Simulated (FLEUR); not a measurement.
## Cr: which magnetic order is lowest

A self-consistent run ends on one state, which hangs on the start. Several orders of Cr are started in FLEUR and their energies compared.

Main program and level: FLEUR MaX-R8.1; LDA (VWN); all-electron FLAPW, Dirac cores, scalar-relativistic bands.

## 1. Starting point

The structure is cubic, space group Im-3m (No. 229). The conventional cell has a = 2.969 Å, b = 2.969 Å, c = 2.969 Å, α = 90.00°, β = 90.00°, γ = 90.00°. Nearest to Cr lie 8 Cr at 2.57 Å.

The cell comes from a database of computed structures and need not be the stable phase.

The first run's cell of 2 atoms is 2 times the primitive cell; values given for a primitive cell below are for this cell.

## 2. Run 1 (ferro ++)

The parallel start is the test of whether parallel moments hold.

inpgen writes inp.xml from crystal.txt; cutoffs, mixing, functional, smearing and local orbitals are then set in the file. The k list default-1 (kpts.xml, not shown) is a Γ-centred 10×10×10 mesh; where the ranks do not divide the number of points, some are split in two of half the weight.

Input file inp.xml:

```
<?xml version="1.0" encoding="UTF-8" standalone="no"?>
<fleurInput fleurInputVersion="0.39">
   <comment>
      Cr
   </comment>
   <calculationSetup>
      <cutoffs Kmax="3.6" Gmax="10.8" GmaxXC="10.8" numbands="0"/>
      <scfLoop itmax="90" minDistance="0.00002" maxIterBroyd="15" imix="Anderson" alpha="0.05" precondParam="0.0" spinf="2.0" sdNocoIR="T"/>
      <coreElectrons ctail="T" frcor="F" kcrel="0" coretail_lmax="0"/>
      <xcFunctional name="vwn" relativisticCorrections="F"/>
      <magnetism jspins="2"/>
      <soc l_soc="F" theta="0.0" phi="0.0" spav="F"/>
      <expertModes spex="0" secvar="F"/>
      <geometryOptimization l_f="F" forcealpha="1.0" forcemix="BFGS" epsdisp="0.00001" epsforce="0.00001"/>
      <ldaU l_linMix="F" mixParam="0.05" spinf="1.0"/>
   </calculationSetup>
   <cell>
      <bzIntegration valenceElectrons="28.0" mode="hist" fermiSmearingEnergy="0.00183747">
         <kPointListSelection listName="default-1"/>
         <xi:include xmlns:xi="http://www.w3.org/2001/XInclude" href="kpts.xml"> </xi:include>
      </bzIntegration>
      <xi:include xmlns:xi="http://www.w3.org/2001/XInclude" href="sym.xml"> </xi:include>
      <bulkLattice scale="1.0">
         <bravaisMatrix>
            <row-1>    5.6104066726405621     0.0000000000000000     0.0000000000000000</row-1>
            <row-2>    0.0000000000000000     5.6104066726405621     0.0000000000000000</row-2>
            <row-3>    0.0000000000000000     0.0000000000000000     5.6104066726405621</row-3>
         </bravaisMatrix>
      </bulkLattice>
   </cell>
   <atomSpecies>
      <species name="Chromium (2.500" element="Cr" atomicNumber="24">
         <mtSphere radius="2.37" gridPoints="783" logIncrement="0.015"/>
         <atomicCutoffs lmax="8" lnonsphr="6"/>
         <electronConfig flipSpins="F">
            <coreConfig>(1s1/2) (2s1/2) (2p1/2) (2p3/2)</coreConfig>
            <valenceConfig>(3s1/2) (3p1/2) (3p3/2) (4s1/2) (3d3/2) (3d5/2)</valenceConfig>
            <stateOccupation state="(4s1/2)" spinUp="0.5" spinDown="0.5"/>
            <stateOccupation state="(3d3/2)" spinUp="1.0" spinDown="1.0"/>
            <stateOccupation state="(3d5/2)" spinUp="2.75" spinDown="0.25"/>
         </electronConfig>
         <energyParameters s="4" p="4" d="3" f="4"/>
         <lo type="SCLO" l="0" n="3" eDeriv="0"/>
         <lo type="SCLO" l="1" n="3" eDeriv="0"/>
      </species>
   </atomSpecies>
   <atomGroups>
      <atomGroup species="Chromium (2.500">
         <relPos label="                   1">.0000000000 .0000000000 .0000000000</relPos>
         <force calculate="T" relaxXYZ="TTT"/>
      </atomGroup>
      <atomGroup species="Chromium (2.500">
         <relPos label="                   2">1.000/2.000 1.000/2.000 1.000/2.000</relPos>
         <force calculate="T" relaxXYZ="TTT"/>
      </atomGroup>
   </atomGroups>
   <output dos="F" band="F" slice="F">
      <bandDOS minEnergy="-.5*Htr" maxEnergy="0.5*Htr" sigma="0.015" storeEVData="T"/>
      <plotting iplot="0" polar="F">
         <plot TwoD="T" vec1="  1.0  0.0  0.0" vec2="  0.0  1.0  0.0" vec3="  0.0  0.0  1.0" zero="  0.0  0.0  0.0" file="plot"/>
      </plotting>
      <moessbauerParams electricFieldGradient="F" isomerShift="F" coreHyperfine="F" valenceHyperfine="F"/>
   </output>
</fleurInput>
```

Input file crystal.txt:

```
Cr
&input film=F cartesian=F /
2.96889935510  0.00000000000  0.00000000000
0.00000000000  2.96889935510  0.00000000000
0.00000000000  0.00000000000  2.96889935510
1.8897261246
1.0 1.0 1.0

2
24 0.00000000000  0.00000000000  0.00000000000 : 2.500
24 0.50000000000  0.50000000000  0.50000000000 : 2.500

&kpt div1=10 div2=10 div3=10 gamma=T /
```

Started as:

```bash
OMP_NUM_THREADS=1 inpgen -f crystal.txt > inpgen.log  # inp.xml is then edited as shown
OMP_NUM_THREADS=1 mpirun -n 4 fleur_MPI > fleur.log
```

Log:

```text
Welcome to FLEUR        (www.flapw.de)
      MaX-Release 8.1          (www.max-centre.eu)

 ========== k-point set info ==========
 Selected k-point list: default-1
 k-point list type: mesh
 10 x 10 x 10
 Number of k points: 56

 ------------Calculation Setup---------------------------
 Number of MPI-tasks      :            4
 Number of PE/node        :            4
 Number of OMP-threads    :            1
 k-points in parallel     :            4
 pe's per k-point         :            1
 No of k-point loops      :           14
 Eigenvalue solver        :       lapack
 Number of basis functions:          162
 Approximate size of matrices (H+S) per k-point:         0.000 GB
 --------------------------------------------------------
 Iteration:     1   Distance:      43.37838123 me/bohr^3
 Iteration:     2   Distance:      40.92478449 me/bohr^3
 Iteration:     3   Distance:      21.13245544 me/bohr^3
 Iteration:     4   Distance:      30.14523807 me/bohr^3
 Iteration:     5   Distance:      34.02659495 me/bohr^3
 Iteration:     6   Distance:      34.32320302 me/bohr^3
 Iteration:     7   Distance:      18.90333052 me/bohr^3
 Iteration:     8   Distance:       3.99898603 me/bohr^3
 Iteration:     9   Distance:       3.82630448 me/bohr^3
 Iteration:    10   Distance:       2.73708479 me/bohr^3
 Iteration:    11   Distance:       0.23727091 me/bohr^3
 Iteration:    12   Distance:       0.25718729 me/bohr^3
 Iteration:    13   Distance:       0.06746958 me/bohr^3
 Iteration:    14   Distance:       0.04654434 me/bohr^3
 Iteration:    15   Distance:       0.01109458 me/bohr^3
 Iteration:    16   Distance:       0.00913049 me/bohr^3
 Iteration:    17   Distance:       0.00460722 me/bohr^3
 Iteration:    18   Distance:       0.00115848 me/bohr^3
 Iteration:    19   Distance:       0.00104446 me/bohr^3
 Iteration:    20   Distance:       0.00018548 me/bohr^3
 Iteration:    21   Distance:       0.00031574 me/bohr^3
 Iteration:    22   Distance:       0.00005148 me/bohr^3
 Iteration:    23   Distance:       0.00000415 me/bohr^3

 ********************************************************************
 Run finished successfully
 Stop message:
   all done
 ********************************************************************

--- out.xml (last complete iteration) ---
<iteration numberForCurrentRun="   23" overallNumber="   23">
         <energyParameters units="Htr">
            <atomicEP atomType="1" spin="1" branch="4s" branchLowest="-2.25" branchHighest="1.97" value="0.2207324633"/>
            <atomicEP atomType="1" spin="1" branch="4p" branchLowest="-1.19" branchHighest="2.49" value="0.3425473097"/>
            <atomicEP atomType="1" spin="1" branch="3d" branchLowest="-9.99" branchHighest="0.50" value="0.3227113095"/>
            <atomicEP atomType="1" spin="1" branch="4f" branchLowest="-9.99" branchHighest="3.26" value="0.6434507367"/>
            <loAtomicEP atomType="1" spin="1" branch="3s" branchLowest="-24.04" branchHighest="-2.25" value="-2.2605578109"/>
            <loAtomicEP atomType="1" spin="1" branch="3p" branchLowest="-20.17" branchHighest="-1.19" value="-1.2199412820"/>
            <atomicEP atomType="2" spin="1" branch="4s" branchLowest="-2.25" branchHighest="1.97" value="0.2207324633"/>
            <atomicEP atomType="2" spin="1" branch="4p" branchLowest="-1.19" branchHighest="2.49" value="0.3425473097"/>
            <atomicEP atomType="2" spin="1" branch="3d" branchLowest="-9.99" branchHighest="0.50" value="0.3227113094"/>
            <atomicEP atomType="2" spin="1" branch="4f" branchLowest="-9.99" branchHighest="3.26" value="0.6434507367"/>
            <loAtomicEP atomType="2" spin="1" branch="3s" branchLowest="-24.04" branchHighest="-2.25" value="-2.2605578110"/>
            <loAtomicEP atomType="2" spin="1" branch="3p" branchLowest="-20.17" branchHighest="-1.19" value="-1.2199412821"/>
            <atomicEP atomType="1" spin="2" branch="4s" branchLowest="-2.25" branchHighest="1.97" value="0.2207324683"/>
            <atomicEP atomType="1" spin="2" branch="4p" branchLowest="-1.19" branchHighest="2.49" value="0.3425473148"/>
            <atomicEP atomType="1" spin="2" branch="3d" branchLowest="-9.99" branchHighest="0.50" value="0.3227113119"/>
            <atomicEP atomType="1" spin="2" branch="4f" branchLowest="-9.99" branchHighest="3.26" value="0.6434507419"/>
            <loAtomicEP atomType="1" spin="2" branch="3s" branchLowest="-24.04" branchHighest="-2.25" value="-2.2605578108"/>
            <loAtomicEP atomType="1" spin="2" branch="3p" branchLowest="-20.17" branchHighest="-1.19" value="-1.2199412816"/>
            <atomicEP atomType="2" spin="2" branch="4s" branchLowest="-2.25" branchHighest="1.97" value="0.2207324683"/>
            <atomicEP atomType="2" spin="2" branch="4p" branchLowest="-1.19" branchHighest="2.49" value="0.3425473148"/>
            <atomicEP atomType="2" spin="2" branch="3d" branchLowest="-9.99" branchHighest="0.50" value="0.3227113118"/>
            <atomicEP atomType="2" spin="2" branch="4f" branchLowest="-9.99" branchHighest="3.26" value="0.6434507419"/>
            <loAtomicEP atomType="2" spin="2" branch="3s" branchLowest="-24.04" branchHighest="-2.25" value="-2.2605578109"/>
            <loAtomicEP atomType="2" spin="2" branch="3p" branchLowest="-20.17" branchHighest="-1.19" value="-1.2199412817"/>
         </energyParameters>
         <bandgap value="0.0109891369" units="eV"/>
         <sumValenceSingleParticleEnergies value="-20.4040842062" units="Htr"/>
         <FermiEnergy value="0.3522699308" units="Htr"/>
         <valenceDensity>
            <mtCharges spin="1">
               <mtCharge atomType="1" total="6.3919682" s="1.1823019" p="3.1763283" d="2.0175290" f="0.0126311"/>
               <mtCharge atomType="2" total="6.3919682" s="1.1823019" p="3.1763283" d="2.0175290" f="0.0126311"/>
            </mtCharges>
            <mtCharges spin="2">
               <mtCharge atomType="1" total="6.3919682" s="1.1823019" p="3.1763283" d="2.0175290" f="0.0126311"/>
               <mtCharge atomType="2" total="6.3919682" s="1.1823019" p="3.1763283" d="2.0175290" f="0.0126311"/>
            </mtCharges>
            <spinDependentCharge spin="1" total="14.0000000" interstitial="1.2160636" mtSpheres="12.7839364"/>
            <spinDependentCharge spin="2" total="14.0000000" interstitial="1.2160636" mtSpheres="12.7839364"/>
            <totalCharge value="28.0000000000"/>
         </valenceDensity>
         <coreStates atomType="     1" atomicNumber=" 24" spin="1" kinEnergy="    479.7818246555" eigValSum="   -299.6894555885" lostElectrons=" 0.000000">
            <state n="1" l="0" j="0.5" energy="-215.1204222279" weight="1.0000000000"/>
            <state n="2" l="0" j="0.5" energy="-24.0425713642" weight="1.0000000000"/>
            <state n="2" l="1" j="0.5" energy="-20.3866867354" weight="1.0000000000"/>
            <state n="2" l="1" j="1.5" energy="-20.0698876305" weight="2.0000000000"/>
         </coreStates>
         <coreStates atomType="     1" atomicNumber=" 24" spin="2" kinEnergy="    479.7818246477" eigValSum="   -299.6894555907" lostElectrons=" 0.000000">
            <state n="1" l="0" j="0.5" energy="-215.1204222279" weight="1.0000000000"/>
            <state n="2" l="0" j="0.5" energy="-24.0425713649" weight="1.0000000000"/>
            <state n="2" l="1" j="0.5" energy="-20.3866867360" weight="1.0000000000"/>
            <state n="2" l="1" j="1.5" energy="-20.0698876310" weight="2.0000000000"/>
         </coreStates>
         <coreStates atomType="     2" atomicNumber=" 24" spin="1" kinEnergy="    479.7818246555" eigValSum="   -299.6894555889" lostElectrons=" 0.000000">
            <state n="1" l="0" j="0.5" energy="-215.1204222280" weight="1.0000000000"/>
            <state n="2" l="0" j="0.5" energy="-24.0425713643" weight="1.0000000000"/>
            <state n="2" l="1" j="0.5" energy="-20.3866867355" weight="1.0000000000"/>
            <state n="2" l="1" j="1.5" energy="-20.0698876305" weight="2.0000000000"/>
         </coreStates>
         <coreStates atomType="     2" atomicNumber=" 24" spin="2" kinEnergy="    479.7818246477" eigValSum="   -299.6894555911" lostElectrons=" 0.000000">
            <state n="1" l="0" j="0.5" energy="-215.1204222280" weight="1.0000000000"/>
            <state n="2" l="0" j="0.5" energy="-24.0425713650" weight="1.0000000000"/>
            <state n="2" l="1" j="0.5" energy="-20.3866867361" weight="1.0000000000"/>
            <state n="2" l="1" j="1.5" energy="-20.0698876311" weight="2.0000000000"/>
         </coreStates>
         <allElectronCharges>
            <spinDependentCharge spin="1" total="24.0000000" interstitial="1.2160636" mtSpheres="22.7839364"/>
            <spinDependentCharge spin="2" total="24.0000000" interstitial="1.2160636" mtSpheres="22.7839364"/>
            <totalCharge value="48.0000000006"/>
         </allElectronCharges>
         <magneticMomentsInMTSpheres units="muBohr">
            <globalMagMoment atomType="1" vec="0.00000   0.00000   0.00000"/>
            <localMagMoment atomType="1" vec="0.00000   0.00000   0.00000"/>
            <globalMagMoment atomType="2" vec="0.00000   0.00000   0.00000"/>
            <localMagMoment atomType="2" vec="0.00000   0.00000   0.00000"/>
         </magneticMomentsInMTSpheres>
         <moessbauerParams unitsHFF="kG" unitsIS="e/bohr^3" unitsEFG="Htr/bohr^2">
         </moessbauerParams>
         <totalEnergy value="    -2097.7641699972" units="Htr">
            <sumOfEigenvalues value="    -1219.1619065655">
               <coreElectrons value="-1198.7578223592"/>
               <valenceElectrons value="-20.4040842062"/>
            </sumOfEigenvalues>
            <densityCoulombPotentialIntegral value="-3215.9801842507"/>
            <densityEffectivePotentialIntegral value="-3339.5528749023"/>
            <chargeDenXCDenIntegral value="-93.3812997714"/>
            <FockExchangeEnergyValence value="0.0000000000"/>
            <FockExchangeEnergyCore value="0.0000000000"/>
            <atomTypeDependentContributions atomType="1">
               <electronNucleiInteractionDifferentMTs value="1248.2438838788"/>
               <MadelungTerm value="-10.1479893404"/>
            </atomTypeDependentContributions>
            <atomTypeDependentContributions atomType="2">
               <electronNucleiInteractionDifferentMTs value="1248.2438838771"/>
               <MadelungTerm value="-10.1479893409"/>
            </atomTypeDependentContributions>
            <tkbTimesEntropy value="0.0004685562"/>
            <freeEnergy value="-2097.7646385535"/>
            <extrapolationTo0K value="-2097.7644042753"/>
         </totalEnergy>
         <densityConvergence units="me/bohr^3">
            <chargeDensity spin="1" distance="0.0000025291"/>
            <chargeDensity spin="2" distance="0.0000019570"/>
            <overallChargeDensity distance="0.0000041548"/>
            <spinDensity distance="0.0000017861"/>
         </densityConvergence>
      </iteration>
```

Run time: 6.7 s. Hardware: 4 MPI ranks of Intel Xeon 6975P-C (Granite Rapids), shared host; peak memory 0.2 GiB; 26 s of CPU time.

Read from the output:

```
free energy                                                       : -57083.0838 eV
program's band gap on this mesh (in a metal only a level spacing) : 0.01099 eV
final state                                                       : non-magnetic
```

After 23 cycles the seed has died away: no moment is left.

(Part 1 of 3 ends here.)

[Logs and program files are shortened in this print: banners, set-up blocks, solver, clock and traceback lines can be left out without a mark of their own.]

[Logs are printed without paths, hosts, clocks, repeated set-up lines and the standing remarks that a program may print on its own settings, such as how far it seeks lower states.]

[Hosts, paths, dates, database ids (printed as entryN), source tags and the programs' standing remarks are cut or masked in the printed files.]

[Where a cell is said to come from a database of computed structures, the database is the Materials Project.]
